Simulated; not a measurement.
# imidazolate, between Au (111) faces with adatoms

Wanted: the relaxed junction, T(E), conductance and thermopower.

Method: DFT PBE, plane waves, PAW; relaxation of a junction, electrodes held but for their tips, in the first sound run; inputs show where later runs differ.

Most raw output is cut from this account.

### Step 1. Set-up

The cell holds 55 atoms: 47 Au, 2 N, 3 C and 3 H. Its edges and angles: a = 8.825 Å, b = 8.825 Å, c = 20.269 Å, α = 90.0°, β = 90.0°, γ = 60.0°. Electrodes: Au (111) 3x3 face with an adatom; the apex atoms were set 6.195 Å apart; the free molecule is c1c[nH]cn1. Regions: lower lead, 28 atoms (28 Au); bridge, 8 atoms (2 N, 3 C and 3 H); upper lead, 19 atoms (19 Au). The structure is stacked along c, and the current runs across the ab planes.

### Step 2. Relaxation of the scattering region

The bridge and the electrodes' tips relax, while 45 atoms stay at the lead's spacing, so that the ends still repeat as a lead.

File input.yaml:

```yaml
crystal:
  lattice:
    - [8.8246926292, 0.0, 0.0]
    - [4.4123463146, 7.6424079975, 0.0]
    - [0.0, 0.0, 20.2691965852]
  atoms:
    - { symbol: Au, position: [0.833333333, 0.833333333, 0.0] }
    - { symbol: Au, position: [0.833333333, 0.166666667, 0.0] }
    - { symbol: Au, position: [0.833333333, 0.5, 0.0] }
    - { symbol: Au, position: [0.166666667, 0.833333333, 0.0] }
    - { symbol: Au, position: [0.166666667, 0.166666667, 0.0] }
    - { symbol: Au, position: [0.166666667, 0.5, 0.0] }
    - { symbol: Au, position: [0.5, 0.833333333, 0.0] }
    - { symbol: Au, position: [0.5, 0.166666667, 0.0] }
    - { symbol: Au, position: [0.5, 0.5, 0.0] }
    - { symbol: Au, position: [0.944444444, 0.944444444, 0.118493948] }
    - { symbol: Au, position: [0.944444444, 0.277777778, 0.118493948] }
    - { symbol: Au, position: [0.944444444, 0.611111111, 0.118493948] }
    - { symbol: Au, position: [0.277777778, 0.944444444, 0.118493948] }
    - { symbol: Au, position: [0.277777778, 0.277777778, 0.118493948] }
    - { symbol: Au, position: [0.277777778, 0.611111111, 0.118493948] }
    - { symbol: Au, position: [0.611111111, 0.944444444, 0.118493948] }
    - { symbol: Au, position: [0.611111111, 0.277777778, 0.118493948] }
    - { symbol: Au, position: [0.611111111, 0.611111111, 0.118493948] }
    - { symbol: Au, position: [0.055555556, 0.055555556, 0.236987895] }
    - { symbol: Au, position: [0.055555556, 0.388888889, 0.236987895] }
    - { symbol: Au, position: [0.055555556, 0.722222222, 0.236987895] }
    - { symbol: Au, position: [0.388888889, 0.055555556, 0.236987895] }
    - { symbol: Au, position: [0.388888889, 0.388888889, 0.236987895] }
    - { symbol: Au, position: [0.388888889, 0.722222222, 0.236987895] }
    - { symbol: Au, position: [0.722222222, 0.055555556, 0.236987895] }
    - { symbol: Au, position: [0.722222222, 0.388888889, 0.236987895] }
    - { symbol: Au, position: [0.722222222, 0.722222222, 0.236987895] }
    - { symbol: Au, position: [0.5, 0.5, 0.347187267] }
    - { symbol: "N", position: [0.578629382, 0.500000011, 0.439601493] }
    - { symbol: C, position: [0.492519476, 0.499999958, 0.495601438] }
    - { symbol: "N", position: [0.577274682, 0.49999997, 0.548846546] }
    - { symbol: C, position: [0.723791124, 0.499999959, 0.526365319] }
    - { symbol: C, position: [0.727341707, 0.500000061, 0.45856008] }
    - { symbol: H, position: [0.369954585, 0.499999921, 0.494486759] }
    - { symbol: H, position: [0.818711384, 0.499999794, 0.560184847] }
    - { symbol: H, position: [0.819458281, 0.500000037, 0.423452276] }
    - { symbol: Au, position: [0.5, 0.5, 0.652812733] }
    - { symbol: Au, position: [0.277777778, 0.277777778, 0.763012105] }
    - { symbol: Au, position: [0.277777778, 0.611111111, 0.763012105] }
    - { symbol: Au, position: [0.277777778, 0.944444444, 0.763012105] }
    - { symbol: Au, position: [0.611111111, 0.277777778, 0.763012105] }
    - { symbol: Au, position: [0.611111111, 0.611111111, 0.763012105] }
    - { symbol: Au, position: [0.611111111, 0.944444444, 0.763012105] }
    - { symbol: Au, position: [0.944444444, 0.277777778, 0.763012105] }
    - { symbol: Au, position: [0.944444444, 0.611111111, 0.763012105] }
    - { symbol: Au, position: [0.944444444, 0.944444444, 0.763012105] }
    - { symbol: Au, position: [0.388888889, 0.388888889, 0.881506052] }
    - { symbol: Au, position: [0.388888889, 0.722222222, 0.881506052] }
    - { symbol: Au, position: [0.388888889, 0.055555556, 0.881506052] }
    - { symbol: Au, position: [0.722222222, 0.388888889, 0.881506052] }
    - { symbol: Au, position: [0.722222222, 0.722222222, 0.881506052] }
    - { symbol: Au, position: [0.722222222, 0.055555556, 0.881506052] }
    - { symbol: Au, position: [0.055555556, 0.388888889, 0.881506052] }
    - { symbol: Au, position: [0.055555556, 0.722222222, 0.881506052] }
    - { symbol: Au, position: [0.055555556, 0.055555556, 0.881506052] }
kpoints:
  mp_grid: { grid: [2, 2, 1] }
scf:
  occupations: { method: fermi_dirac, width: 0.1 }
hamiltonian:
  xc: pbe
relax:
  constraints:
    - { sites: [0, 1, 2, 3, 4, 5, 6, 7, 8, 9, 10, 11, 12, 13, 14, 15, 16, 17, 18, 19, 20, 21, 22, 23, 24, 25, 26, 37, 38, 39, 40, 41, 42, 43, 44, 45, 46, 47, 48, 49, 50, 51, 52, 53, 54] }
  f_tol: 0.05
  max_steps: 35
```

Command:

```bash
dft run input.yaml --threads 4 --pin off --max-ram 16384MiB --backend cpu --events-out ev --progress --plain --runs-dir out
```

Wall time 2.4 min (4 threads of Intel Xeon 6975P-C (Granite Rapids), shared host); peak memory 10 GiB; 9.1 min of CPU time.

Relaxation path:

```tsv
step	energy less that of the first step (eV)	largest force component (eV/Å)
1	0.0000	1.5013
2	-0.1716	0.8258
3	-0.1673	0.7452
4	-0.2048	0.1726
5	-0.2089	0.0145
```

Relaxation step 3 was tried and not accepted.

The atoms that moved most (Å):

```tsv
atom	dx	dy	dz	length
C33	-0.183	0.000	0.150	0.236
H36	-0.171	-0.004	0.159	0.233
H35	-0.159	-0.006	0.161	0.226
N29	-0.185	0.007	0.109	0.215
H34	-0.183	0.011	0.110	0.214
C32	-0.150	-0.003	0.147	0.210
N31	-0.170	0.000	0.120	0.209
C30	-0.182	0.006	0.088	0.202
```

Numbers from this step:

```
energy at zero smearing : -619578.3948 eV
```

The largest force component on a free atom ends at 0.014 eV/Å, under the limit of 0.05. The apex atoms end 6.27 Å apart, and their nearest bridge atoms lie at 2.10 Å (Au–N) and 2.10 Å (Au–N).

### Step 3. The open system

This step: DFT PBE, plane waves, PAW; transmission of a junction between electrodes.

The cell is now read as a scatterer between two semi-infinite leads, named by two sites one period apart. The scattering states in its self-consistent potential are matched to the leads' states at each energy. A mesh across the current samples the surface zone of the faces.

Changes to input.yaml since step 2:

```diff
@@ -33,12 +33,12 @@
     - { symbol: Au, position: [0.722222222, 0.722222222, 0.236987895] }
-    - { symbol: Au, position: [0.5, 0.5, 0.347187267] }
-    - { symbol: "N", position: [0.578629382, 0.500000011, 0.439601493] }
-    - { symbol: C, position: [0.492519476, 0.499999958, 0.495601438] }
-    - { symbol: "N", position: [0.577274682, 0.49999997, 0.548846546] }
-    - { symbol: C, position: [0.723791124, 0.499999959, 0.526365319] }
-    - { symbol: C, position: [0.727341707, 0.500000061, 0.45856008] }
-    - { symbol: H, position: [0.369954585, 0.499999921, 0.494486759] }
-    - { symbol: H, position: [0.818711384, 0.499999794, 0.560184847] }
-    - { symbol: H, position: [0.819458281, 0.500000037, 0.423452276] }
-    - { symbol: Au, position: [0.5, 0.5, 0.652812733] }
+    - { symbol: Au, position: [0.4930464419, 0.4988112429, 0.3452574994] }
+    - { symbol: "N", position: [0.557236347, 0.5009363039, 0.4449990849] }
+    - { symbol: C, position: [0.4715253577, 0.5008497128, 0.4999198784] }
+    - { symbol: "N", position: [0.5579655225, 0.4999895214, 0.5547807896] }
+    - { symbol: C, position: [0.7070329927, 0.49960384, 0.5336242097] }
+    - { symbol: C, position: [0.7066691945, 0.4999477218, 0.4659647694] }
+    - { symbol: H, position: [0.3484490439, 0.501483853, 0.4999075832] }
+    - { symbol: H, position: [0.8010746413, 0.4991749847, 0.5681211502] }
+    - { symbol: H, position: [0.8003722588, 0.4995218781, 0.4312961439] }
+    - { symbol: Au, position: [0.492417741, 0.5012806667, 0.6546482102] }
     - { symbol: Au, position: [0.277777778, 0.277777778, 0.763012105] }
@@ -62,3 +62,3 @@
 kpoints:
-  mp_grid: { grid: [2, 2, 1] }
+  mp_grid: { grid: [4, 4, 1] }
 scf:
@@ -67,6 +67,12 @@
   xc: pbe
-relax:
-  constraints:
-    - { sites: [0, 1, 2, 3, 4, 5, 6, 7, 8, 9, 10, 11, 12, 13, 14, 15, 16, 17, 18, 19, 20, 21, 22, 23, 24, 25, 26, 37, 38, 39, 40, 41, 42, 43, 44, 45, 46, 47, 48, 49, 50, 51, 52, 53, 54] }
-  f_tol: 0.05
-  max_steps: 35
+output:
+  transmission:
+    leads: [[46, 8]]
+    e_range: [-1.26, 1.26]
+    de: 0.035
+    kmesh: [4, 4]
+  dos: { projected: true, e_range: [-5, 4] }
+  write_potential: true
+  write_density: true
+  volumetric_format: npy
+  elf: true
```

The job ended after 66 min (4 threads; peak memory 11 GiB).

This step gave:

```yaml
energy_at_zero_smearing: -619580.3805 eV
transmission_at_the_energy_nearest_the_fermi_level_one_spin: 0.05123
step_of_the_lead_s_hamiltonian: 43.3 meV
conductance_of_the_junction: 0.05159 G₀
conductance_of_the_bulk_lead_a_3x3_cell_mean_over_the_mesh: 7.641 G₀
channels_of_the_bulk_lead_one_spin_mean_over_the_mesh: 7.688
```

Transmission, one spin against energy, zero at the Fermi level:

```tsv
energy (eV)	transmission, one spin
-1.26	0.280
-1.19	0.207
-1.12	0.187
-1.05	0.456
-0.98	0.0747
-0.91	0.0703
-0.84	0.0654
-0.77	0.0611
-0.70	0.0574
-0.63	0.0543
-0.59	0.0538
-0.53	0.0537
-0.46	0.0563
-0.39	0.0681
-0.32	0.1000
-0.24	0.111
-0.17	0.0630
-0.10	0.0503
-0.04	0.0501
0.00	0.0512
0.04	0.0514
0.10	0.0532
0.17	0.0568
0.24	0.0625
0.32	0.216
0.35	0.308
0.39	0.184
0.46	0.0306
0.53	0.0259
0.59	0.0254
0.63	0.0258
0.70	0.0263
0.77	0.0267
0.84	0.0273
0.91	0.0279
0.98	0.0292
1.05	0.0309
1.12	0.0332
1.19	0.0369
1.26	0.0464
```

Open channels of the lead, one spin against energy, zero at the Fermi level:

energy (eV), open channels of the lead, one spin and a bar from the least value:
```
    -1.26       5.69 
    -1.19       5.69 
    -1.12       5.69 
    -1.05       5.69 
    -0.98       5.69 
    -0.91       5.69 
    -0.84       5.69 
    -0.77       5.69 
    -0.70       5.69 
    -0.63       5.81 ##
    -0.59       5.81 ##
    -0.53       5.81 ##
    -0.46       5.81 ##
    -0.39       6.56 ###########
    -0.32       6.56 ###########
    -0.24       7.31 #####################
    -0.17       7.69 #########################
    -0.10       7.69 #########################
    -0.04       7.69 #########################
     0.00       7.69 #########################
     0.04       7.69 #########################
     0.10       7.69 #########################
     0.17       7.69 #########################
     0.24       7.69 #########################
     0.32       7.31 #####################
     0.39       7.06 #################
     0.46       7.31 #####################
     0.53       7.31 #####################
     0.59       7.31 #####################
     0.63       7.31 #####################
     0.70       7.31 #####################
     0.77       7.31 #####################
     0.84       7.31 #####################
     0.91       7.31 #####################
     0.98       7.31 #####################
     1.05       8.06 ##############################
     1.12       8.06 ##############################
     1.19       8.06 ##############################
     1.26       7.88 ############################
```

Table of planar mean of the electrostatic potential energy, less the Fermi level by z:

```tsv
z (Å)	planar mean of the electrostatic potential energy, less the Fermi level (eV)
0	-16.2
1	0.0231
2	-12.5
3	-8.24
4	-3.06
5	-15.0
6	2.55
7	2.74
8	4.46
9	2.84
10	2.72
11	2.61
12	4.52
13	2.93
14	3.17
15	-10.9
16	-9.50
17	-1.96
18	-15.8
19	0.862
20	-14.5
```

Projected DOS an atom over height of the atomic layer and energy from the Fermi level. Layers: Au9 Au9 Au9 Au N C C CN H Au Au9 Au9 (hydrogen named only where alone); broadened by a Gaussian of 0.15 eV, since few k-points sample the long cell.

Ten even steps from '0' (0.00 states/eV) to '9' (5.28 states/eV), each cell a mean:
```
000000000000
000000000000
000000000000
000000000000
000000000000
000000000000
000000000000
000000000000
000001010000
001201010210
222400000422
444600000644
345800000854
334900000943
335700000753
434400000443
334300000343
335300000353
545200000254
454200000245
443100000134
433100000133
```
Columns: height of the atomic layer (Å) from 0 to 17.9 (not evenly spaced); rows upwards: energy from the Fermi level (eV) from -4.97 to 1.47.

Electrostatic potential energy in the ca plane at fractional y = 0.499, with atoms of Au and N and C and H within 0.2 Å of it. With pseudopotentials it is smooth inside the atoms' cores, unlike the true potential.

Ten even steps from '0' (-39 eV) to '9' (15 eV), each cell a mean:
```
99865689986568999999999999999999999999875578
89987789988789999999999999999999999999987789
68999999999999999999999999999999999999999999
58999999999999999999976899998669999999999999
58999999999999999999941688887238999999999999
79988899998889999999974325622469999999998899
99876789986678999999985002300389999999976689
99864578875468999999996003400489999999864578
99865689986568999999985347753579998999875578
89987789988789986568850047850048865578987789
68999999999999851015840025540027610037999999
58999999999999720002762131032258400016999999
58999999999999720003798740027788400016999999
79988899998889851126899862158999721148988899
99876789986678987678999985489999976689876689
99864578875468999999999983189999999999864578
99865689986568999999999997799999999999875578
89987789988789999999999999999999999999987789
68999999999999999999999999999999999999999999
58999999999999999999999999999999999999999999
58999999999999999999999999999999999999999999
79988899998889999999999999999999999999998899
99876789986678999999999999999999999999986789
99864578875468999999999999999999999999865578
```
Columns run along c (16.0 Å, from fractional 0.04 to 0.83 of the cell; values clipped at the 3rd and 97th percentile), rows up along a (8.8 Å). Atoms in or near the plane, at fractional coordinates: Au at (0.35, 0.49), N at (0.44, 0.56), C at (0.50, 0.47), N at (0.55, 0.56), C at (0.53, 0.71), C at (0.47, 0.71), H at (0.50, 0.35), H at (0.57, 0.80), H at (0.43, 0.80), Au at (0.65, 0.49).

Valence density in the ca plane at fractional y = 0.499, with atoms of Au and N and C and H within 0.2 Å of it. It is the smooth field of the valence electrons, not physical close to the nuclei.

Values in units of 1e0 e/Å³, 13 rows by 16 columns, each cell a mean:
```
0.4 0.9 0.3 0.8 0.4 0.0 0.0 0.0 0.0 0.0 0.0 0.0 0.0 0.2 0.9 0.3
0.2 0.2 0.1 0.2 0.1 0.0 0.0 0.2 0.1 0.1 0.2 0.0 0.0 0.1 0.2 0.1
0.2 0.2 0.1 0.2 0.1 0.0 0.0 1.0 0.8 0.6 1.2 0.1 0.0 0.1 0.2 0.1
0.4 0.8 0.3 0.9 0.4 0.0 0.0 0.7 1.8 1.8 1.0 0.1 0.0 0.2 0.8 0.3
0.5 1.2 0.3 1.2 0.5 0.2 0.2 0.8 1.6 1.4 1.2 0.2 0.3 0.3 1.2 0.3
0.3 0.4 0.2 0.3 0.3 3.0 2.4 2.1 2.2 1.7 2.7 1.6 3.9 0.4 0.4 0.2
0.2 0.2 0.1 0.2 0.3 7.4 6.0 1.0 1.8 1.8 1.2 3.7 9.4 0.6 0.2 0.1
0.3 0.5 0.2 0.6 0.4 2.4 1.9 0.1 0.8 1.2 0.1 1.2 3.0 0.4 0.5 0.2
0.5 1.3 0.3 1.3 0.6 0.2 0.1 0.0 0.4 0.6 0.0 0.1 0.2 0.3 1.3 0.4
0.3 0.6 0.2 0.5 0.3 0.0 0.0 0.0 0.0 0.1 0.0 0.0 0.0 0.2 0.6 0.2
0.2 0.2 0.1 0.2 0.1 0.0 0.0 0.0 0.0 0.0 0.0 0.0 0.0 0.1 0.2 0.1
0.2 0.3 0.2 0.3 0.2 0.0 0.0 0.0 0.0 0.0 0.0 0.0 0.0 0.1 0.3 0.2
0.4 1.1 0.3 1.2 0.5 0.0 0.0 0.0 0.0 0.0 0.0 0.0 0.0 0.3 1.1 0.3
```
Columns run along c (16.0 Å, from fractional 0.06 to 0.85 of the cell), rows up along a (8.8 Å). Atoms in or near the plane, at fractional coordinates: Au at (0.35, 0.49), N at (0.44, 0.56), C at (0.50, 0.47), N at (0.55, 0.56), C at (0.53, 0.71), C at (0.47, 0.71), H at (0.50, 0.35), H at (0.57, 0.80), H at (0.43, 0.80), Au at (0.65, 0.49).

ELF in the ca plane at fractional y = 0.499, with atoms of Au and N and C and H within 0.2 Å of it. It is the smooth field of the valence electrons, not physical close to the nuclei.

Values in units of 1e-1, 13 rows by 16 columns, each cell a mean:
```
2.4 3.3 2.0 3.2 2.7 1.0 0.1 3.4 1.0 0.4 3.8 0.3 0.7 2.4 3.3 2.1
2.0 1.9 1.3 2.0 1.9 0.6 1.5 9.5 4.2 2.6 9.5 3.2 0.4 1.7 2.1 1.3
2.0 1.9 1.3 2.0 1.9 0.6 2.4 9.9 6.7 5.6 9.9 4.2 0.3 1.6 2.1 1.3
2.3 3.2 2.0 3.3 2.7 1.0 0.6 6.2 4.5 5.2 6.5 1.2 0.8 2.2 3.3 2.0
2.6 3.7 2.1 3.7 2.7 2.5 1.9 4.8 5.9 5.2 6.0 1.7 2.8 2.4 3.7 2.2
2.1 2.3 1.5 2.2 2.2 4.5 3.8 5.9 5.1 5.0 5.5 3.8 5.0 2.4 2.3 1.6
2.0 1.8 1.1 1.8 2.4 5.7 5.1 5.6 6.1 5.3 6.2 4.3 6.4 2.6 1.9 1.1
2.1 2.7 1.8 2.7 2.6 4.1 4.2 1.5 5.6 6.8 1.4 3.5 4.6 2.5 2.7 1.8
2.6 3.8 2.2 3.8 3.0 2.2 2.5 0.5 7.8 9.3 0.7 2.3 2.3 2.6 3.9 2.3
2.2 2.8 1.8 2.8 2.4 1.0 0.7 0.1 6.7 8.4 0.3 0.6 0.8 2.1 2.9 1.9
2.0 1.8 1.2 1.9 1.8 0.6 0.1 0.0 1.9 2.7 0.0 0.1 0.4 1.6 2.0 1.2
2.0 2.2 1.5 2.3 2.1 0.8 0.1 0.0 0.0 0.0 0.0 0.0 0.5 1.8 2.3 1.6
2.5 3.6 2.1 3.6 3.0 1.2 0.1 0.0 0.0 0.0 0.0 0.0 0.8 2.6 3.7 2.2
```
Columns run along c (16.0 Å, from fractional 0.06 to 0.85 of the cell), rows up along a (8.8 Å). Atoms in or near the plane, at fractional coordinates: Au at (0.35, 0.49), N at (0.44, 0.56), C at (0.50, 0.47), N at (0.55, 0.56), C at (0.53, 0.71), C at (0.47, 0.71), H at (0.50, 0.35), H at (0.57, 0.80), H at (0.43, 0.80), Au at (0.65, 0.49).

By hand: the program gives 5.9270 × 10^12 S/m² over the cell's cross-section of 67.44 Å² = 6.744 × 10^-19 m², so one cell conducts 3.997 × 10^-6 S. Divided by G0 = 2e²/h = 7.748 × 10^-5 S this is 0.0516 G0, a resistance of 250 kΩ.

The conductance is 0.0516 G₀. The value hangs on where a semilocal functional puts the molecule's levels, which is known only roughly. The lead's Hamiltonian steps by 43.3 meV, which the program calls too much for a lead. The largest term of the program's error estimate is 54 %, from the k-mesh.

(Part 1 of 2 ends here.)

[Logs are printed without paths, hosts, clocks, repeated set-up lines and the standing remarks that a program may print on its own settings, such as how far it seeks lower states.]

[Hosts, paths, dates, database ids (printed as entryN), source tags and the programs' standing remarks are cut or masked in the printed files.]
